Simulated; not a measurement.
# CaO/NaF: band offsets and transmission through a thin layer

Aim: the band alignment of CaO/NaF and what a thin layer of the second crystal passes. The lead is CaO rock salt(001) and the layer set into it NaF rock salt(001), on a common net of side 3.369 Å (-1.4 % and +1.4 % against typed lattice constants near PBE's). Layer spacings come from each crystal relaxed along the normal on that net, and the joins take the mean spacing. The first steps treat the bulk crystals alone.

Main program and level: unnamed code; PBE DFT, plane waves, PAW files, in the first sound run; inputs show where later runs differ.

Report form: the programs' logs are mostly left out.

### 1. Starting point

It takes space group I4/mmm (No. 139, tetragonal). Conventional cell: a = 3.369 Å, b = 3.369 Å, c = 4.876 Å, α = 90.00°, β = 90.00°, γ = 90.00°. Nearest to O lie 6 Ca at 2.38 to 2.44 Å. Nearest to Ca lie 6 O at 2.38 to 2.44 Å. Farther neighbours and most contacts between anions are not listed.

### 2. Relaxing along the normal, strain -0.0136, crystal CaO rock salt(001)

The crystal is held to the common net and relaxed along the normal.

The input, input.yaml:

```yaml
crystal:
  lattice:
    - [3.369, 0.0, 0.0]
    - [0.0, 3.369, 0.0]
    - [0.0, 0.0, 4.8758601559]
  atoms:
    - { symbol: O, position: [0.0, 0.0, 0.0] }
    - { symbol: Ca, position: [0.5, 0.5, 0.0] }
    - { symbol: O, position: [0.5, 0.5, 0.5] }
    - { symbol: Ca, position: [0.0, 0.0, 0.5] }
kpoints:
  mp_grid: { grid: [8, 8, 6] }
scf:
  occupations: { method: fixed }
  max_iter: 120
hamiltonian:
  xc: pbe
output: {}
relax:
  f_tol: 0.01
  max_steps: 40
  cell: { fix: [a, b, angles] }
```

Command:

```
dft run input.yaml --threads 4 --pin off --max-ram 10240MiB --backend cpu --events-out ev --progress --plain --runs-dir out
```

Run time: 1.8 s. Hardware: 4 threads of Arm Neoverse V2, shared host; peak memory 0.36 GiB; 6.3 s of CPU time.

Little changed from the start: no atom moved by 0.005 Å and no cell edge by 0.1 %.

This step gave:

- free energy: -4775.4298 eV
- Fermi energy: 7.757 eV
- pressure: 2.243 GPa

### 3. The bulk crystal and its band edges, strain -0.0136, crystal CaO rock salt(001)

The band edges of this cell are searched, off the mesh as well.

Edit input.yaml of step 2 so:

```diff
@@ -4,3 +4,3 @@
     - [0.0, 3.369, 0.0]
-    - [0.0, 0.0, 4.8758601559]
+    - [0.0, 0.0, 4.8713707814]
   atoms:
@@ -12,2 +12,3 @@
   mp_grid: { grid: [8, 8, 6] }
+  band_path: { path: [VBM, CBM], npoints: 24 }
 scf:
@@ -17,6 +18,7 @@
   xc: pbe
-output: {}
-relax:
-  f_tol: 0.01
-  max_steps: 40
-  cell: { fix: [a, b, angles] }
+output:
+  eigenvalues: true
+checkpoint:
+  write: CaO.run
+  compress: false
+  write_wavefunctions: false
```

The job ended after 1.6 s (4 threads; peak memory 0.33 GiB; 5.6 s of CPU time).

This step gave:

| Property | Result |
| --- | --- |
| free energy | -4775.4297 eV |
| gap on the k-mesh | 3.616 eV |
| gap on path | 3.616 eV, by band count; negative where bands overlap |
| edge places on path | 0, 1.319 1/A along the path |

Electronic bands along the path, in eV, zero at the Fermi level (highest filled level under fixed occupations); v1 is the highest filled band, c1 the lowest empty one:

```csv
point,v4,v3,v2,v1,c1,c2,c3,c4
VBM,-0.35,-0.05,0.00,0.00,3.68,4.73,6.13,6.28
halfway,-1.15,-1.04,-0.36,-0.31,4.71,6.34,6.40,6.56
CBM,-0.43,-0.43,-0.39,-0.39,3.62,3.62,8.06,8.06
```

The searched edges give 3.62 eV, as on the mesh.

### 4. Relaxing along the normal, strain 0.0137, crystal NaF rock salt(001)

System of this step: NaF. Symmetry: I4/mmm, No. 139, tetragonal system. Conventional cell: a = 3.369 Å, b = 3.369 Å, c = 4.655 Å, α = 90.00°, β = 90.00°, γ = 90.00°. Nearest to F lie 6 Na at 2.33 to 2.38 Å. Nearest to Na lie 6 F at 2.33 to 2.38 Å. Farther neighbours and most contacts between anions are not listed.

The input, input.yaml:

```yaml
crystal:
  lattice:
    - [3.369, 0.0, 0.0]
    - [0.0, 3.369, 0.0]
    - [0.0, 0.0, 4.6548601559]
  atoms:
    - { symbol: F, position: [0.0, 0.0, 0.0] }
    - { symbol: Na, position: [0.5, 0.5, 0.0] }
    - { symbol: F, position: [0.5, 0.5, 0.5] }
    - { symbol: Na, position: [0.0, 0.0, 0.5] }
kpoints:
  mp_grid: { grid: [8, 8, 6] }
scf:
  occupations: { method: fixed }
  max_iter: 120
hamiltonian:
  xc: pbe
output: {}
relax:
  f_tol: 0.01
  max_steps: 40
  cell: { fix: [a, b, angles] }
```

The job ended after 1.9 s (4 threads; peak memory 0.35 GiB).

Step by step:

```csv
step,energy less that of the first step (eV),largest force component (eV/Å),pressure (GPa),volume (Å³)
1,0.0000,0.0000,-0.67,52.83
2,0.0000,0.0000,-0.72,52.88
3,0.0003,0.0000,-0.83,53.00
4*,-0.0002,0.0000,-0.81,53.00
```

Relaxation steps marked * repeat the geometry before them on a plane-wave basis chosen anew for their cell, so energy and pressure can jump there.

Forces are held to the 32 operations that the run works with; a distortion that breaks them can't arise in this run.

```csv
"conventional cell, symmetrised",before,after,change
a (Å),3.369,3.369,+0.0 %
b (Å),3.369,3.369,+0.0 %
c (Å),4.655,4.669,+0.3 %
volume (Å³/atom),13.21,13.25,+0.3 %
```

The relaxed structure:

```xyz
4
Lattice="3.3690 0.0000 0.0000 0.0000 3.3690 0.0000 0.0000 0.0000 4.6692" Properties=species:S:1:pos:R:3 pbc="T T T"
F     0.0000    0.0000    0.0000
Na    1.6845    1.6845    0.0000
F     1.6845    1.6845    2.3346
Na    0.0000    0.0000    2.3346
```

Numbers from this step:

- free energy: -4594.8567 eV
- Fermi energy: 0.5712 eV
- pressure: -0.8097 GPa

### 5. The bulk crystal and its band edges, strain 0.0137, crystal NaF rock salt(001)

The band edges of the next crystal.

Edit input.yaml of step 4 so:

```diff
@@ -4,3 +4,3 @@
     - [0.0, 3.369, 0.0]
-    - [0.0, 0.0, 4.6548601559]
+    - [0.0, 0.0, 4.6691696358]
   atoms:
@@ -12,2 +12,3 @@
   mp_grid: { grid: [8, 8, 6] }
+  band_path: { path: [VBM, CBM], npoints: 24 }
 scf:
@@ -17,6 +18,7 @@
   xc: pbe
-output: {}
-relax:
-  f_tol: 0.01
-  max_steps: 40
-  cell: { fix: [a, b, angles] }
+output:
+  eigenvalues: true
+checkpoint:
+  write: NaF.run
+  compress: false
+  write_wavefunctions: false
```

Elapsed: 1.2 s, on 4 threads; peak memory 0.32 GiB.

Numbers from this step:

```yaml
free_energy: -4594.8569 eV
fermi_energy: 0.5710 eV
gap_on_the_k_mesh: 5.984 eV
gap_on_path: 5.984 eV, by band count; negative where bands overlap
edge_places_on_path: 0, 0 1/A along the path
```

Levels at VBM (eV): -1.16, -0.40, -0.40, -0.01, 0.00, 0.00, 5.98.

The searched edges give 5.98 eV, as on the mesh.

### 6. Transmission through the layer, stack CaO 8 / NaF 2, barrier thickness 4.72 Å

This step: PBE DFT, plane waves, PAW files; ballistic transmission by layer matching, the first crystal as both leads.

System of this step: CaO (8) / NaF (2). The cell holds 20 atoms: 8 O, 8 Ca, 2 F and 2 Na. Its edges and angles: a = 3.369 Å, b = 3.369 Å, c = 24.155 Å, α = 90.0°, β = 90.0°, γ = 90.0°. Regions: 0: CaO, 16 atoms (8 O and 8 Ca); 1: NaF, 4 atoms (2 F and 2 Na). The structure's axis is c.

The layer is set into the first crystal, whose middle serves as both leads. T(E) is solved over a window about the lead's gap, at the wavevectors (0, 0) and (0.5, 0.5).

The input, input.yaml:

```yaml
crystal:
  lattice:
    - [3.369, 0.0, 0.0]
    - [0.0, 3.369, 0.0]
    - [0.0, 0.0, 24.1546527614]
  atoms:
    - { symbol: O, position: [0.0, 0.0, 0.0] }
    - { symbol: Ca, position: [0.5, 0.5, 0.0] }
    - { symbol: O, position: [0.5, 0.5, 0.1008371105] }
    - { symbol: Ca, position: [0.0, 0.0, 0.1008371105] }
    - { symbol: O, position: [0.0, 0.0, 0.2016742211] }
    - { symbol: Ca, position: [0.5, 0.5, 0.2016742211] }
    - { symbol: O, position: [0.5, 0.5, 0.3025113316] }
    - { symbol: Ca, position: [0.0, 0.0, 0.3025113316] }
    - { symbol: O, position: [0.0, 0.0, 0.4033484422] }
    - { symbol: Ca, position: [0.5, 0.5, 0.4033484422] }
    - { symbol: O, position: [0.5, 0.5, 0.5041855527] }
    - { symbol: Ca, position: [0.0, 0.0, 0.5041855527] }
    - { symbol: O, position: [0.0, 0.0, 0.6050226633] }
    - { symbol: Ca, position: [0.5, 0.5, 0.6050226633] }
    - { symbol: O, position: [0.5, 0.5, 0.7058597738] }
    - { symbol: Ca, position: [0.0, 0.0, 0.7058597738] }
    - { symbol: F, position: [0.0, 0.0, 0.804604108] }
    - { symbol: Na, position: [0.5, 0.5, 0.804604108] }
    - { symbol: F, position: [0.5, 0.5, 0.9012556658] }
    - { symbol: Na, position: [0.0, 0.0, 0.9012556658] }
kpoints:
  mp_grid: { grid: [8, 8, 1] }
scf:
  occupations: { method: fixed }
  max_iter: 120
hamiltonian:
  xc: pbe
output:
  eigenvalues: true
  transmission:
    leads: [[6, 8]]
    kpoints: [[0.0, 0.0], [0.5, 0.5]]
    e_range: [-1.5, 5.6]
    de: 0.09
  write_potential: true
  write_density: true
  volumetric_format: npy
```

Elapsed: 9.3 s, on 4 threads; peak memory 0.95 GiB.

This step gave:

```
free energy                                     : -23696.3976 eV
Fermi energy                                    : 7.005 eV
gap on the k-mesh                               : 3.583 eV
potential step in the lower lead                : 1 meV
slowest decay in the lead, at its filling level : 0.2988 Å⁻¹
```

One spin. Transmission, mean over the listed wavevectors against energy, zero at the highest filled level on the SCF mesh:

```csv
energy (eV),"transmission, mean over the listed wavevectors"
-1.5000,0.00375
-1.2300,0.0184
-0.9600,0.0243
-0.7800,0.0243
-0.5100,0.0199
-0.2400,0.00839
0.0300,0
0.2100,0
0.4800,0
0.7500,0
1.0200,0
1.2900,0
1.4700,0
1.7400,0
2.0100,0
2.2800,0
2.4600,0
2.7300,0
3.0000,0
3.2700,0
3.5400,0
3.7200,5.9e-5
3.9900,2.0e-4
4.2600,3.0e-4
4.5300,3.8e-4
4.7100,4.1e-4
4.9800,0.500
5.2500,0.487
5.5200,0.475
```

Lower lead, k parallel (0, 0); values up to 1.5 1/Å, a degenerate pair printed once or twice; energies at which all values exceed this have no row. Im kz of the slowest decaying states against energy, zero at the highest filled level on the SCF mesh:

```csv
energy (eV),decay 1 (Å⁻¹),decay 2 (Å⁻¹),decay 3 (Å⁻¹),decay 4 (Å⁻¹)
-1.5000,0.935,1.29,-,-
-1.2300,0.223,0.871,1.26,-
-0.9600,0.328,0.791,1.23,-
-0.7800,0.372,0.721,1.21,-
-0.5100,0.421,0.552,1.17,1.50
-0.2400,0.458,0.640,1.14,1.47
0.0300,0.0892,0.168,0.487,0.806
0.2100,0.150,0.369,0.503,0.863
0.4800,0.203,0.488,0.523,0.921
0.7500,0.237,0.540,0.551,0.961
1.0200,0.261,0.554,0.589,0.951
1.2900,0.279,0.566,0.613,0.905
1.4700,0.287,0.573,0.623,0.872
1.7400,0.297,0.582,0.633,0.821
2.0100,0.302,0.589,0.637,0.765
2.2800,0.304,0.595,0.636,0.703
2.4600,0.303,0.598,0.634,0.659
2.7300,0.300,0.585,0.601,0.627
3.0000,0.293,0.497,0.604,0.617
3.2700,0.282,0.388,0.604,0.605
3.5400,0.228,0.266,0.589,0.605
3.7200,0.253,0.576,0.605,0.959
3.9900,0.226,0.555,0.604,0.914
4.2600,0.188,0.531,0.601,0.867
4.5300,0.127,0.503,0.598,0.819
4.7100,0.0338,0.481,0.595,0.785
4.9800,0.445,0.590,0.733,1.06
5.2500,0.403,0.584,0.679,1.06
5.5200,0.352,0.577,0.624,1.05
```

Lower lead, k parallel (0, 0). Table of Re kz of states that move upwards by energy, zero at the highest filled level on the SCF mesh:

```csv
energy (eV),channel 1 (Å⁻¹),channel 2 (Å⁻¹),channel 3 (Å⁻¹)
-1.50,-0.534,1.10,-
-1.32,-0.463,-,-
-1.14,-0.404,-,-
-0.96,-0.351,-,-
-0.78,-0.300,-,-
-0.51,-0.224,-,-
-0.33,-0.821,-0.821,-0.167
-0.15,-0.389,-0.389,-0.0936
0.03,-,-,-
0.21,-,-,-
0.39,-,-,-
0.57,-,-,-
0.75,-,-,-
0.93,-,-,-
1.20,-,-,-
1.38,-,-,-
1.56,-,-,-
1.74,-,-,-
1.92,-,-,-
2.10,-,-,-
2.28,-,-,-
2.46,-,-,-
2.64,-,-,-
2.82,-,-,-
3.09,-,-,-
3.27,-,-,-
3.45,-,-,-
3.63,-,-,-
3.81,-1.07,-,-
3.99,-0.943,-,-
4.17,-0.851,-,-
4.35,-0.773,-,-
4.53,-0.703,-,-
4.80,-0.607,0.0847,-
4.98,-0.546,0.160,-
5.16,-0.487,0.216,-
5.34,-0.426,0.266,-
5.52,-0.364,0.314,-
```

Lower lead, k parallel (0.5, 0.5); values up to 1.5 1/Å, a degenerate pair printed once or twice; energies at which all values exceed this have no row. Table of Im kz of the slowest decaying states by energy, zero at the highest filled level on the SCF mesh:

```csv
energy (eV),decay 1 (Å⁻¹),decay 2 (Å⁻¹),decay 3 (Å⁻¹)
-1.50,0.220,0.667,-
-1.23,0.798,-,-
-1.05,0.898,-,-
-0.78,0.980,-,-
-0.51,1.03,-,-
-0.33,0.135,0.137,1.06
-0.06,0.243,0.281,1.09
0.03,0.266,0.306,1.10
0.21,0.303,0.344,1.11
0.48,0.344,0.379,1.13
0.66,0.366,0.393,1.14
0.93,0.393,0.404,1.16
1.20,0.406,0.413,1.17
1.38,0.404,0.425,1.17
1.65,0.395,0.440,1.18
1.92,0.381,0.451,1.19
2.10,0.368,0.457,1.19
2.37,0.343,0.465,1.19
2.64,0.312,0.471,1.20
2.82,0.286,0.474,1.20
3.09,0.237,0.476,1.20
3.36,0.168,0.478,1.20
3.54,0.0901,0.478,1.20
3.81,0.477,1.19,-
4.08,0.474,1.19,-
4.35,0.470,1.19,1.49
4.53,0.467,1.19,1.46
4.80,0.461,1.18,1.43
5.07,0.453,1.18,1.40
5.25,0.447,1.17,1.37
5.52,0.437,1.17,1.33
```

At the listed wavevectors the lead's channels close after -0.06 eV and open again at +3.63 eV (grid energies). At +3.83 eV, 0.2 eV over the upper of these grid energies, the mean transmission is 1.2e-4, and at -0.26 eV it is 0.0092. In the worse lead the potential repeats within 1 meV, which the program lets pass.

### 7. Transmission through the layer, stack CaO 8 / NaF 3, barrier thickness 7.05 Å

System of this step: CaO (8) / NaF (3). The cell holds 22 atoms: 8 O, 8 Ca, 3 F and 3 Na. Cell: a = 3.369 Å, b = 3.369 Å, c = 26.596 Å, α = 86.4°, β = 86.4°, γ = 90.0°. Regions: 0: CaO, 16 atoms (8 O and 8 Ca); 1: NaF, 6 atoms (3 F and 3 Na). The structure's axis is c.

A thicker layer on the same net, with the same lead.

The input, input.yaml:

```yaml
crystal:
  lattice:
    - [3.369, 0.0, 0.0]
    - [0.0, 3.369, 0.0]
    - [1.6845, 1.6845, 26.4892375793]
  atoms:
    - { symbol: O, position: [0.0, 0.0, 0.0] }
    - { symbol: Ca, position: [0.5, 0.5, 0.0] }
    - { symbol: O, position: [0.4540250001, 0.4540250001, 0.0919499998] }
    - { symbol: Ca, position: [-0.0459749999, -0.0459749999, 0.0919499998] }
    - { symbol: O, position: [-0.0919499998, -0.0919499998, 0.1838999996] }
    - { symbol: Ca, position: [0.4080500002, 0.4080500002, 0.1838999996] }
    - { symbol: O, position: [0.3620750003, 0.3620750003, 0.2758499995] }
    - { symbol: Ca, position: [-0.1379249997, -0.1379249997, 0.2758499995] }
    - { symbol: O, position: [-0.1838999996, -0.1838999996, 0.3677999993] }
    - { symbol: Ca, position: [0.3161000004, 0.3161000004, 0.3677999993] }
    - { symbol: O, position: [0.2701250004, 0.2701250004, 0.4597499991] }
    - { symbol: Ca, position: [-0.2298749996, -0.2298749996, 0.4597499991] }
    - { symbol: O, position: [-0.2758499995, -0.2758499995, 0.5516999989] }
    - { symbol: Ca, position: [0.2241500005, 0.2241500005, 0.5516999989] }
    - { symbol: O, position: [0.1781750006, 0.1781750006, 0.6436499988] }
    - { symbol: Ca, position: [-0.3218249994, -0.3218249994, 0.6436499988] }
    - { symbol: F, position: [-0.3668458328, -0.3668458328, 0.7336916656] }
    - { symbol: Na, position: [0.1331541672, 0.1331541672, 0.7336916656] }
    - { symbol: F, position: [0.0890875003, 0.0890875003, 0.8218249994] }
    - { symbol: Na, position: [-0.4109124997, -0.4109124997, 0.8218249994] }
    - { symbol: F, position: [-0.4549791666, -0.4549791666, 0.9099583332] }
    - { symbol: Na, position: [0.0450208334, 0.0450208334, 0.9099583332] }
kpoints:
  mp_grid: { grid: [8, 8, 1] }
scf:
  occupations: { method: fixed }
  max_iter: 120
hamiltonian:
  xc: pbe
output:
  eigenvalues: true
  transmission:
    leads: [[6, 8]]
    kpoints: [[0.0, 0.0], [0.5, 0.5]]
    e_range: [-1.5, 5.6]
    de: 0.09
  write_potential: true
  write_density: true
  volumetric_format: npy
  elf: true
```

Elapsed: 14 s, on 4 threads; peak memory 1.2 GiB; 55 s of CPU time.

Numbers from this step:

* free energy: -25993.8266 eV
* Fermi energy: 6.733 eV
* gap on the k-mesh: 3.241 eV
* potential step in the lower lead: 0.9 meV

One spin. Table of transmission, mean over the listed wavevectors by energy, zero at the highest filled level on the SCF mesh:

```csv
energy (eV),"transmission, mean over the listed wavevectors"
-1.50,4.5e-4
-1.32,0.00159
-1.14,0.00206
-0.96,0.00221
-0.78,0.00214
-0.51,0.00180
-0.33,0.00108
-0.15,4.0e-4
0.03,0
0.21,0
0.39,0
0.57,0
0.75,0
0.93,0
1.20,0
1.38,0
1.56,0
1.74,0
1.92,0
2.10,0
2.28,0
2.46,0
2.64,0
2.82,0
3.09,0
3.27,0
3.45,0
3.63,7.2e-8
3.81,7.0e-7
3.99,1.3e-6
4.17,1.7e-6
4.35,2.1e-6
4.53,2.4e-6
4.80,0.0925
4.98,0.227
5.16,0.317
5.34,0.386
5.52,0.438
```

Valence density in the ca plane at fractional y = 0.000, with atoms of O and Ca and Na within 0.2 Å of it. It is the smooth field of the valence electrons, not physical close to the nuclei.

Ten steps, logarithmic in the rise over the least value, from '0' (0 e/Å³) to '9' (16 e/Å³), each cell a mean:
```
31012321001121100112110001100024542014773114
31113432001222100011100000000001210001221012
31013432001222100011100000000000000000000001
11001221001121100011100000000000000000000000
10001211001121100112100000000000000000000000
10011221101233101233210011100012210000000000
10012222101344211244421035520124542002431012
10001221101343211245421147731147863126884113
11001211001222101233320035520146863127995124
```
Columns run along c (16.0 Å, from fractional 0.39 to 0.99 of the cell), rows up along a (3.4 Å). Atoms in or near the plane, at fractional coordinates: Na at (0.91, 0.05).

ELF in the ca plane at fractional y = 0.000, with atoms of O and Ca and Na within 0.2 Å of it. It is the smooth field of the valence electrons, not physical close to the nuclei.

Ten even steps from '0' (0.01) to '9' (0.83), each cell a mean:
```
85003531002221100123331001200269996115674059
96116983015776410000000000000025653001330048
85115873015787510011000012100000110000000024
42001221002444210000000012100000000000000001
00011221000111000122210000000001110000000000
00035765200454102677751001100146652000000013
00036887301798403899982036630279996103541047
00013555201587303899982057750389898116664059
42000111000122002689872036740389998126455159
```
Columns run along c (16.0 Å, from fractional 0.39 to 0.99 of the cell), rows up along a (3.4 Å). Atoms in or near the plane, at fractional coordinates: Na at (0.91, 0.05).

Electrostatic potential energy in the ca plane at fractional y = 0.000, with atoms of O and Ca and Na within 0.2 Å of it. With pseudopotentials it is smooth inside the atoms' cores, unlike the true potential.

Ten even steps from '0' (-34 eV) to '9' (11 eV), each cell a mean:
```
03996100169930179850016999889998767899999999
68998411379962389851016899669998645789999999
99999766789998999975357999989998755789999999
99999998999999999998789999999999877899999999
99999999999999999999999999989999999999988899
99999999999999999999999999888999999999876689
99999877899999999999999999888999999999864578
26998422589999999988789999999999999999865579
02896100279963599874358999999999989999987789
```
Columns run along c (16.0 Å, from fractional 0.00 to 0.60 of the cell; values clipped at the 3rd and 97th percentile), rows up along a (3.4 Å). Atoms in or near the plane, at fractional coordinates: Ca at (0.09, 0.95).

At the listed wavevectors the lead's channels close after -0.06 eV and open again at +3.63 eV (grid energies). At +3.83 eV, 0.2 eV over the upper of these grid energies, the mean transmission is 7.6e-7, and at -0.26 eV it is 8.3e-4. In the worse lead the potential repeats within 0.9 meV, which the program lets pass.

(Continued in part 2 of 2.)

[Logs are printed without paths, hosts, clocks, repeated set-up lines and the standing remarks that a program may print on its own settings, such as how far it seeks lower states.]

[Hosts, paths, dates, database ids (printed as entryN), source tags and the programs' standing remarks are cut or masked in the printed files.]
